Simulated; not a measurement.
# NaScSe2: complex band structure, part 2 of 3

Aim: relax a made-up compound, NaScSe2, and see how good a tunnel barrier it would be. It is built by putting Na for Ag, Se for S in the ScAgS2 structure of space group R3m, with the volume rescaled by atomic radii. The parent structure comes from the Materials Project.

r2SCAN DFT, plane waves, PAW files (the session's first sound run).

So far. Step 2 (Cell and atoms at rest): The largest force component on a free atom ends at 0.0019 eV/Å.

The structure was built from a prototype and need not be the compound's stable phase.

### 3. Band edges

The energy window and the wavevectors of the next steps follow from the band edges, so these are searched first, off the mesh as well.

input.yaml

```yaml
crystal:
  lattice:
    - [1.9707788312, 1.1378296887, 7.6038128896]
    - [-1.9707788312, 1.1378296887, 7.6038128896]
    - [0.0, -2.2756593774, 7.6038128896]
  atoms:
    - { symbol: Sc, position: [0.0003822007, 0.0003822007, 0.0003822007] }
    - { symbol: Na, position: [0.1497867768, 0.1497867768, 0.1497867768] }
    - { symbol: Se, position: [0.2716751459, 0.2716751459, 0.2716751459] }
    - { symbol: Se, position: [0.7371568766, 0.7371568766, 0.7371568766] }
kpoints:
  mp_grid: { grid: [8, 8, 8] }
  band_path: { path: [VBM, CBM], npoints: 30 }
scf:
  occupations: { method: fixed }
hamiltonian:
  xc: r2scan
output:
  eigenvalues: true
  write_potential: true
  write_density: true
  volumetric_format: npy
  elf: true
```

Started as:

```sh
dft run input.yaml --threads 2 --pin off --max-ram 4096MiB --backend cpu --events-out ev --progress --plain --runs-dir out
```

Numbers of over 12 decimals in the logs are rounded to 6 here.

What it wrote:

```text
[...]
Crystal: 4 atoms, lattice volume = 102.305 Å³
Basis set: ecut = 500 eV, 2571 PW (Γ), FFT grids on a1−a2, a2, −a2+a3, exchange–correlation on 120×240×120 points (64 copies of the dense FFT grid, shifted against one another)
Bands: 32, of which v1, the nominal top of the filled ones, is band 26 counted from 1 (25 counted from 0)
Symmetry: 6 space group operations
[...]
k-points: 65 of 512 (time reversal used)
[...]
SCF iter   1: F=—  HF=-14592.420862 eV  |F-HF|=—  |Δ(HF+E_count)|=         —  Δρ=1.00e-2  dr2=1.72e-1  dr2_τ=1.85e-2  ethr=1.77e-3  ⟨swp⟩=4.0  Hψ=6349  notcnv=0  defer=117
[...]
SCF iter   8: F=-14592.431952 eV  HF=-14592.431952 eV  |F-HF|=8.04e-9  |Δ(HF+E_count)|=   3.87e-8  Δρ=3.23e-6  dr2=1.33e-8  dr2_τ=9.77e-10  ethr=1.92e-10  ⟨swp⟩=8.0  Hψ=6755  notcnv=0
SCF 1 converged in 8 iterations: F = -14592.431952 eV  dr2 = 1.33e-8
[...]
NSCF: frozen V_eff on 32 k-points
[...]
SCF converged after 8 iterations
Free energy (F): -14592.431952 eV
[...]
Internal energy: -14592.431952 eV  (E = F + TS)
E sigma→0 (E₀):  -14592.431952 eV
Fermi energy:    5.863522 eV
[...]
--- Band table (eV; the first three rows and the last of 65) ---
  k-point 0: bands = [... 22 lower, 4.1826, 4.9984, 5.8635, 5.8635, 8.2014, 8.2343, 8.2343, 9.2723, ... 2 higher]
  k-point 1: bands = [... 22 lower, 4.2013, 5.0344, 5.2315, 5.6055, 8.1942, 8.3689, 8.4812, 9.5970, ... 2 higher]
  k-point 2: bands = [... 22 lower, 3.7591, 4.2362, 5.1197, 5.1466, 8.0218, 8.7138, 8.8451, 9.4269, ... 2 higher]
  k-point 64: bands = [... 22 lower, 4.1853, 4.1853, 5.8552, 5.8552, 8.2342, 8.2342, 8.5741, 10.3115, ... 2 higher]
```

It took 42 s on 2 threads of Arm Neoverse V2, shared host; peak memory 0.64 GiB.

The column dr2 measures how far the density is from self-consistency, as an energy; F and HF (Harris–Foulkes) agree once it is small.

Numbers from this step:

```
free energy         : -14592.4320 eV
Fermi energy        : 5.864 eV
gap on the k-mesh   : 1.799 eV
gap on path         : 1.799 eV, by band count; negative where bands overlap
direct gap on path  : 2.338 eV
edge places on path : 0, 0.9607 1/A along the path
```

The electronic bands at the labelled points (eV, zero at the Fermi level (highest filled level under fixed occupations); v1 is the highest filled band, c1 the lowest empty one):

```
  point     v4     v3     v2     v1    c1    c2    c3    c4
    VBM  -1.68  -0.87   0.00   0.00  2.34  2.37  2.37  3.41
halfway  -2.04  -1.63  -0.79  -0.71  2.18  2.79  2.98  3.93
    CBM  -1.77  -1.61  -1.59  -1.18  1.80  3.19  3.31  4.23
```

Valence density in the ac plane of the cell as run, not the conventional one, at fractional y = 0.000, with atoms of Sc within 0.2 Å of it. It is the smooth field of the valence electrons, not physical close to the nuclei.

Ten steps, logarithmic in the rise over the least value, from '0' (0.0 e/Å³) to '9' (6.9 e/Å³), each cell a mean:
```
9985212111100000001258
8997422222100000000125
5898632232210000000012
2477642333321100000001
1235543233433210000000
1123332233444321000000
1122322223444432100000
0123332212345543210000
0122333221234554321000
0012344322123454431000
0001234432212344432100
1001234444321234443211
2210123444422123333221
2332112344432212333321
1355311234443222223221
1257741123444322232222
1126874112334332344321
1113687311223333356642
2111367520112232357875
5211125531001222237998
8521112332000111124899
9852111122100001112589
```
Columns run along a (7.9 Å), rows up along c (7.9 Å). Atoms in or near the plane, at fractional coordinates: Sc at (0.00, 0.00).

Electrostatic potential energy in the ac plane of the cell as run, not the conventional one, at fractional y = 0.000, with atoms of Sc within 0.2 Å of it. With pseudopotentials it is smooth inside the atoms' cores, unlike the true potential.

Ten even steps from '_' (-42 eV) to '@' (10 eV), each cell a mean:
```
____..**%%@@@@@@@@@@@@@@@@@@@@@@@@@@@@%%++..
..____--##%%@@@@@@@@@@@@@@@@@@@@@@@@@@@@%%++
++::__..++%%@@@@@@@@@@@@@@@@@@@@@@@@@@@@@@%%
%%**==::==**%%@@@@@@@@@@@@@@@@@@@@@@@@@@@@@@
@@%%##**++**%%@@@@@@%%%%@@@@@@@@@@@@@@@@@@@@
@@@@@@%%######%%@@@@%%##%%@@@@@@@@@@@@@@@@@@
@@@@@@@@%%%%%%%%@@@@%%####%%@@@@@@@@@@@@@@@@
@@@@@@@@@@@@%%@@@@@@@@%%****##@@@@@@@@@@@@@@
@@@@@@@@@@@@@@@@@@@@@@@@##****%%@@@@@@@@@@@@
@@@@@@@@@@%%%%@@@@@@@@@@@@##**##%%@@@@@@@@@@
@@@@@@@@@@%%%%%%@@@@@@@@@@@@%%####%%@@@@@@@@
%%@@@@@@@@@@%%####%%@@@@@@@@@@%%%%%%@@@@@@@@
%%%%%%@@@@@@@@##**##%%@@@@@@@@@@@@@@@@@@@@@@
%%####%%@@@@@@%%##**##@@@@@@@@@@@@@@@@@@@@@@
@@%%****%%@@@@@@%%####%%@@@@@@%%%%@@@@@@@@@@
@@%%##==++##@@@@@@@@%%%%%%@@%%%%##%%%%@@@@@@
@@@@%%++::==##@@@@@@@@%%%%@@@@%%##****%%%%@@
@@@@@@%%++::++%%@@@@@@@@@@@@@@%%##++==++##%%
%%@@@@@@%%++==**%%@@@@@@@@@@@@@@%%**::..--**
++%%@@@@@@%%##**##%%@@@@@@@@@@@@@@##==____..
..++%%@@@@@@%%%%##%%@@@@@@@@@@@@@@%%**::____
__..++%%@@@@@@@@%%%%%%@@@@@@@@@@@@@@%%++..__
```
Columns run along a (7.9 Å; values clipped at the 3rd and 97th percentile), rows up along c (7.9 Å). Atoms in or near the plane, at fractional coordinates: Sc at (0.00, 0.00).

ELF in the ac plane of the cell as run, not the conventional one, at fractional y = 0.000, with atoms of Sc within 0.2 Å of it. It is the smooth field of the valence electrons, not physical close to the nuclei.

Ten even steps from '_' (0.01) to '@' (0.79), each cell a mean:
```
--==%%--..==++==..__________....::..____==%%
%%**##%%::::**##**--..____________________==
==%%%%@@**..++%%@@%%**==::__________________
__--##%%##--::##@@@@@@%%**==::______________
::..::==++--..==@@@@@@@@@@%%**::__________..
====--::::..__..**@@@@@@@@@@@@##--________::
==**##**==::____--%%@@@@@@@@@@@@##::______..
--**%%@@%%**--....==%%@@@@@@@@@@@@**::____..
::++##@@@@@@%%++::::++%%@@@@@@@@@@%%==______
__--##%%@@@@@@@@##--::++%%@@@@@@@@@@**::____
____==%%@@@@@@@@@@##--::++%%@@@@@@@@%%==____
______==%%@@@@@@@@@@##--::++%%@@@@@@@@**..__
....____==@@@@@@@@@@@@##--::==%%@@@@@@%%--__
__--==::__==@@@@@@@@@@@@##::..--**@@@@@@**..
__::****--__==@@@@@@@@@@@@++..__..==##%%##==
..__==####--__==@@@@@@@@@@%%--____..::++**++
--__..++####--__==@@@@@@@@@@**::..----..::==
....__::**####--__==%%@@@@@@%%==::++##**::..
________::++##**::__==%%%%@@@@**::==%%@@%%--
==________..==**==____==####%%##--::##%%##%%
##==____..____::--..____--++****==..--%%**==
--##==__..--..____..______::--====::__==%%--
```
Columns run along a (7.9 Å), rows up along c (7.9 Å). Atoms in or near the plane, at fractional coordinates: Sc at (0.00, 0.00).

The searched edges give 1.80 eV, as on the mesh.

### 4. Complex bands

This step: r2SCAN DFT, plane waves, PAW files; complex bands by layer matching along the plane's normal.

The same crystal is laid in a cell whose first two vectors span the (101) plane (indices of the standard conventional cell, whose axes can be ordered otherwise than in the bulk input). At fixed energy and wavevector in the plane the solver finds all kz, real and complex. A few wavevectors are listed, (0, 0) and (-0.5, 0) in units of the plane's reciprocal vectors; the slowest state needn't be among them.

input.yaml

```yaml
crystal:
  lattice:
    - [7.937039502, 0.0, 0.0]
    - [0.978694688, 3.818119107, 0.0]
    - [0.978694688, 1.783625633, 3.375901822]
  atoms:
    - { symbol: Sc, position: [0.0011466021, 0.9996177993, 0.9996177993] }
    - { symbol: Na, position: [0.4493603304, 0.8502132232, 0.8502132232] }
    - { symbol: Se, position: [0.8150254377, 0.7283248541, 0.7283248541] }
    - { symbol: Se, position: [0.2114706298, 0.2628431234, 0.2628431234] }
kpoints:
  mp_grid: { grid: [8, 8, 8] }
scf:
  occupations: { method: fixed }
hamiltonian:
  xc: r2scan
output:
  eigenvalues: true
  transmission:
    leads: [[0, 0]]
    kpoints: [[0.0, 0.0], [-0.5, 0.0]]
    e_range: [-1.0, 2.8]
    de: 0.09
```

What it wrote:

```text
[...]
Crystal: 4 atoms, lattice volume = 102.305 Å³
Basis set: ecut = 500 eV, 2571 PW (Γ), exchange–correlation on 240×120×120 points (64 copies of the dense FFT grid, shifted against one another)
Bands: 32, of which v1, the nominal top of the filled ones, is band 26 counted from 1 (25 counted from 0)
Symmetry: 6 space group operations
[...]
k-points: 65 of 512 (time reversal used)
[...]
SCF iter   1: F=—  HF=-14592.420944 eV  |F-HF|=—  |Δ(HF+E_count)|=         —  Δρ=1.00e-2  dr2=1.72e-1  dr2_τ=1.85e-2  ethr=1.77e-3  ⟨swp⟩=4.0  Hψ=6422  notcnv=0  defer=118
[...]
SCF iter   8: F=-14592.431952 eV  HF=-14592.431952 eV  |F-HF|=8.53e-9  |Δ(HF+E_count)|=   4.03e-8  Δρ=3.21e-6  dr2=1.33e-8  dr2_τ=9.90e-10  ethr=1.92e-10  ⟨swp⟩=8.0  Hψ=6719  notcnv=0
SCF 1 converged in 8 iterations: F = -14592.431952 eV  dr2 = 1.33e-8
[...]
transmission: 5 of 10 steps passed
transmission: 10 of 10 steps passed
SCF converged after 8 iterations
Free energy (F): -14592.431952 eV
[...]
Internal energy: -14592.431952 eV  (E = F + TS)
E sigma→0 (E₀):  -14592.431952 eV
Fermi energy:    5.863522 eV
[...]
--- Band table (eV; the first three rows and the last of 65) ---
  k-point 0: bands = [... 22 lower, 4.1826, 4.9984, 5.8635, 5.8635, 8.2014, 8.2343, 8.2343, 9.2723, ... 2 higher]
  k-point 1: bands = [... 22 lower, 4.2013, 5.0344, 5.2315, 5.6055, 8.1942, 8.3689, 8.4812, 9.5970, ... 2 higher]
  k-point 2: bands = [... 22 lower, 3.7591, 4.2362, 5.1197, 5.1466, 8.0218, 8.7138, 8.8451, 9.4269, ... 2 higher]
  k-point 64: bands = [... 22 lower, 4.1853, 4.1853, 5.8552, 5.8552, 8.2342, 8.2342, 8.5741, 10.3115, ... 2 higher]
--- Transmission ---
  basis      : 319 plane waves across, 5 finite elements along
  points     : 2, as listed
  energies   : 43 from -1.000000 to 2.780000 eV about the Fermi level, 0.090000 eV apart; the leads are filled to 0.899466 eV, and channels, transmission and decay are at 0.890000 eV
  crystal 0  : Se2Na1Sc1, at the sites [0, 0], period 3.3759 Å: whole cells are its period
    offset         : up to 0.0000 Å between an atom of the period and one for which it stands
    channels       : 0.000000e0 a spin
    conductance    : none, the energies end too early or step too widely for 300 K: set another output.transmission.e_range or a lower de, or, where they end at an eighth of basis.ecutwfc, a higher one
    slowest decay  : 0.1782 /Å at (0.0000, 0.0000)
```

The job ended after 68 s (2 threads; peak memory 1.2 GiB).

This step gave:

```yaml
level_to_which_the_leads_are_filled: 0.8995 eV from the Fermi level
decay_constant_at_the_filling_level_zone_centre: 0.1782 Å⁻¹
decay_constant_at_the_filling_level_slowest_listed_point: 0.1782 Å⁻¹
```

K parallel (0, 0); values up to 1.5 1/Å, a degenerate pair printed once or twice; energies at which all values exceed this have no row. Table of Im kz of the slowest decaying states by energy, zero at the highest filled level on the SCF mesh:

| energy (eV) | decay 1 (Å⁻¹) | decay 2 (Å⁻¹) | decay 3 (Å⁻¹) | decay 4 (Å⁻¹) |
| --- | --- | --- | --- | --- |
| -1.00 | 0.106 | 0.441 | 0.777 | 0.912 |
| -0.82 | 0.449 | 0.803 | 0.887 | 1.05 |
| -0.64 | 0.456 | 0.819 | 0.861 | 1.03 |
| -0.46 | 0.153 | 0.462 | 0.828 | 0.835 |
| -0.28 | 0.219 | 0.466 | 0.807 | 0.834 |
| -0.10 | 0.263 | 0.469 | 0.778 | 0.836 |
| -0.01 | 0.281 | 0.470 | 0.764 | 0.835 |
| 0.17 | 0.0897 | 0.164 | 0.309 | 0.472 |
| 0.35 | 0.125 | 0.222 | 0.332 | 0.472 |
| 0.53 | 0.148 | 0.257 | 0.350 | 0.471 |
| 0.71 | 0.165 | 0.280 | 0.364 | 0.469 |
| 0.89 | 0.178 | 0.294 | 0.375 | 0.464 |
| 1.07 | 0.187 | 0.301 | 0.382 | 0.458 |
| 1.25 | 0.194 | 0.301 | 0.387 | 0.449 |
| 1.43 | 0.197 | 0.296 | 0.388 | 0.435 |
| 1.61 | 0.197 | 0.284 | 0.387 | 0.406 |
| 1.88 | 0.191 | 0.204 | 0.249 | 0.366 |
| 2.06 | 0.180 | 0.211 | 0.299 | 0.363 |
| 2.24 | 0.145 | 0.148 | 0.199 | 0.340 |
| 2.42 | 0.153 | 0.308 | 0.433 | 0.653 |
| 2.60 | 0.240 | 0.287 | 0.408 | 0.621 |
| 2.78 | 0.220 | 0.277 | 0.324 | 0.381 |

K parallel (0, 0). Table of Re kz of states that move upwards by energy, zero at the highest filled level on the SCF mesh:

| energy (eV) | channel 1 (Å⁻¹) | channel 2 (Å⁻¹) | channel 3 (Å⁻¹) | channel 4 (Å⁻¹) |
| --- | --- | --- | --- | --- |
| -1.00 | -0.653 | -0.586 | -0.263 | - |
| -0.82 | -0.524 | -0.506 | -0.231 | 0.0753 |
| -0.64 | -0.424 | -0.387 | -0.206 | 0.220 |
| -0.46 | -0.334 | -0.164 | - | - |
| -0.28 | -0.244 | -0.124 | - | - |
| -0.10 | -0.137 | -0.0721 | - | - |
| -0.01 | -0.0421 | -0.0224 | - | - |
| 0.17 | - | - | - | - |
| 0.35 | - | - | - | - |
| 0.53 | - | - | - | - |
| 0.71 | - | - | - | - |
| 0.89 | - | - | - | - |
| 1.07 | - | - | - | - |
| 1.25 | - | - | - | - |
| 1.43 | - | - | - | - |
| 1.61 | - | - | - | - |
| 1.88 | - | - | - | - |
| 2.06 | -0.586 | - | - | - |
| 2.24 | -0.370 | - | - | - |
| 2.42 | 0.0957 | 0.142 | - | - |
| 2.60 | 0.222 | 0.309 | - | - |
| 2.78 | 0.326 | 0.426 | - | - |

K parallel (-0.5, 0); values up to 1.5 1/Å, a degenerate pair printed once or twice; energies at which all values exceed this have no row. Im kz of the slowest decaying states against energy, zero at the highest filled level on the SCF mesh:

```
energy (eV)  decay 1 (Å⁻¹)  decay 2 (Å⁻¹)  decay 3 (Å⁻¹)  decay 4 (Å⁻¹)
      -1.00          0.403          0.771          0.918           1.21
      -0.82          0.165          0.414          0.796          0.900
      -0.64          0.232          0.424          0.811          0.882
      -0.46          0.275          0.431          0.820          0.863
      -0.28          0.307          0.435          0.825          0.844
      -0.10          0.330          0.438          0.825          0.826
      -0.01          0.340          0.439          0.815          0.826
       0.17         0.0947          0.168          0.355          0.439
       0.35          0.130          0.224          0.367          0.437
       0.53          0.154          0.259          0.374          0.433
       0.71          0.172          0.282          0.379          0.426
       0.89          0.185          0.295          0.381          0.417
       1.07          0.194          0.302          0.380          0.403
       1.25          0.200          0.303          0.377          0.383
       1.43          0.203          0.297          0.351          0.373
       1.61          0.202          0.285          0.288          0.369
       1.88          0.193          0.250          0.375          0.536
       2.06          0.178          0.212          0.383          0.481
       2.24          0.146          0.147          0.360          0.443
       2.42          0.111          0.300          0.413          0.523
       2.60          0.182          0.236          0.386          0.520
       2.78          0.159          0.318          0.358          0.510
```

K parallel (-0.5, 0). Table of Re kz of states that move upwards by energy, zero at the highest filled level on the SCF mesh:

| energy (eV) | channel 1 (Å⁻¹) | channel 2 (Å⁻¹) | channel 3 (Å⁻¹) | channel 4 (Å⁻¹) |
| --- | --- | --- | --- | --- |
| -1.00 | -0.578 | -0.443 | -0.215 | 0.420 |
| -0.73 | -0.405 | -0.161 | - | - |
| -0.46 | -0.269 | -0.107 | - | - |
| -0.19 | -0.129 | -0.0406 | - | - |
| -0.01 | 0.0443 | 0.0520 | - | - |
| 0.08 | - | - | - | - |
| 0.35 | - | - | - | - |
| 0.62 | - | - | - | - |
| 0.89 | - | - | - | - |
| 1.16 | - | - | - | - |
| 1.43 | - | - | - | - |
| 1.70 | - | - | - | - |
| 1.97 | -0.524 | - | - | - |
| 2.24 | -0.281 | - | - | - |
| 2.51 | 0.229 | - | - | - |
| 2.78 | 0.181 | 0.391 | - | - |

At the listed wavevectors the last open channel is at -0.01 eV and the next at +1.88 eV on the grid. At +0.89 eV, the grid energy nearest the filling level (the middle of the gap on the SCF mesh), the slowest state at the listed wavevectors decays with κ = 0.178 Å⁻¹, its amplitude falling by e over 5.6 Å. Through 1 nm of this crystal that state's transmission falls by exp(−2 × 0.178 Å⁻¹ × 10 Å) = 0.028.

### 5. Decay over the two-dimensional zone

The listed points could miss the slowest state, so one energy near mid-gap is solved on a mesh of 4×10.

Edit input.yaml of step 4 so:

```diff
@@ -18,6 +18,2 @@
   eigenvalues: true
-  transmission:
-    leads: [[0, 0]]
-    kpoints: [[0.0, 0.0], [-0.5, 0.0]]
-    e_range: [-1.0, 2.8]
-    de: 0.09
+  transmission: { leads: [[0, 0]], kmesh: [4, 10], e_range: [0.9, 0.91], de: 0.05 }
```

What it wrote:

```text
[...]
Crystal: 4 atoms, lattice volume = 102.305 Å³
Basis set: ecut = 500 eV, 2571 PW (Γ), exchange–correlation on 240×120×120 points (64 copies of the dense FFT grid, shifted against one another)
Bands: 32, of which v1, the nominal top of the filled ones, is band 26 counted from 1 (25 counted from 0)
Symmetry: 6 space group operations
[...]
k-points: 65 of 512 (time reversal used)
[...]
SCF iter   1: F=—  HF=-14592.420944 eV  |F-HF|=—  |Δ(HF+E_count)|=         —  Δρ=1.00e-2  dr2=1.72e-1  dr2_τ=1.85e-2  ethr=1.77e-3  ⟨swp⟩=4.0  Hψ=6422  notcnv=0  defer=118
[...]
SCF iter   8: F=-14592.431952 eV  HF=-14592.431952 eV  |F-HF|=8.53e-9  |Δ(HF+E_count)|=   4.03e-8  Δρ=3.21e-6  dr2=1.33e-8  dr2_τ=9.90e-10  ethr=1.92e-10  ⟨swp⟩=8.0  Hψ=6719  notcnv=0
SCF 1 converged in 8 iterations: F = -14592.431952 eV  dr2 = 1.33e-8
[...]
transmission: 20 of 110 steps passed
transmission: 40 of 110 steps passed
[...]
transmission: 110 of 110 steps passed
SCF converged after 8 iterations
Free energy (F): -14592.431952 eV
[...]
Internal energy: -14592.431952 eV  (E = F + TS)
E sigma→0 (E₀):  -14592.431952 eV
Fermi energy:    5.863522 eV
[...]
--- Band table (eV; the first three rows and the last of 65) ---
  k-point 0: bands = [... 22 lower, 4.1826, 4.9984, 5.8635, 5.8635, 8.2014, 8.2343, 8.2343, 9.2723, ... 2 higher]
  k-point 1: bands = [... 22 lower, 4.2013, 5.0344, 5.2315, 5.6055, 8.1942, 8.3689, 8.4812, 9.5970, ... 2 higher]
  k-point 2: bands = [... 22 lower, 3.7591, 4.2362, 5.1197, 5.1466, 8.0218, 8.7138, 8.8451, 9.4269, ... 2 higher]
  k-point 64: bands = [... 22 lower, 4.1853, 4.1853, 5.8552, 5.8552, 8.2342, 8.2342, 8.5741, 10.3115, ... 2 higher]
--- Transmission ---
  basis      : 319 plane waves across, 5 finite elements along
  points     : 22, standing for a mesh of 4 x 10
  energies   : 1 from 0.900000 to 0.900000 eV about the Fermi level; the leads are filled to 0.899466 eV, and channels, transmission and decay are at 0.900000 eV
  crystal 0  : Se2Na1Sc1, at the sites [0, 0], period 3.3759 Å: whole cells are its period
[...]
channels       : 0.000000e0 a spin
    conductance    : none, crystal 0 has no channel at the energies, or these end too early or step too widely for 300 K: set another output.transmission.e_range or a lower de, or, where they end at an eighth of basis.ecutwfc, a higher one
    slowest decay  : 0.1788 /Å at (0.0000, 0.0000)
```

Run time: 75 s. Hardware: 2 threads; peak memory 1.2 GiB; 2.5 min of CPU time.

This step gave:

```yaml
least_decay_constant_on_the_mesh: 0.1788 Å⁻¹
```

Slowest decay constant (1/Å; 0 where a channel is open) over k1 and k2. At 0.9000 eV from the Fermi level.

Ten even steps from '_' (0.179) to '@' (0.278):
```
%%%%%%@@
@@@@@@@@
@@@@%%%%
##******
________
##******
@@%%%%@@
@@@@@@@@
%%@@%%%%
%%%%%%%%
```
Columns: k1 (b1) from -0.5 to 0.25; rows upwards: k2 (b2) from -0.5 to 0.4.

The least value on the mesh is 0.179 Å⁻¹ at +0.90 eV. At that energy the listed points give about 0.179 Å⁻¹ by interpolation, so the mesh holds no clearly slower state.

(Continued in part 3 of 3.)

[Logs are printed without paths, hosts, clocks, repeated set-up lines and the standing remarks that a program may print on its own settings, such as how far it seeks lower states.]

[Hosts, paths, dates, database ids (printed as entryN), source tags and the programs' standing remarks are cut or masked in the printed files.]
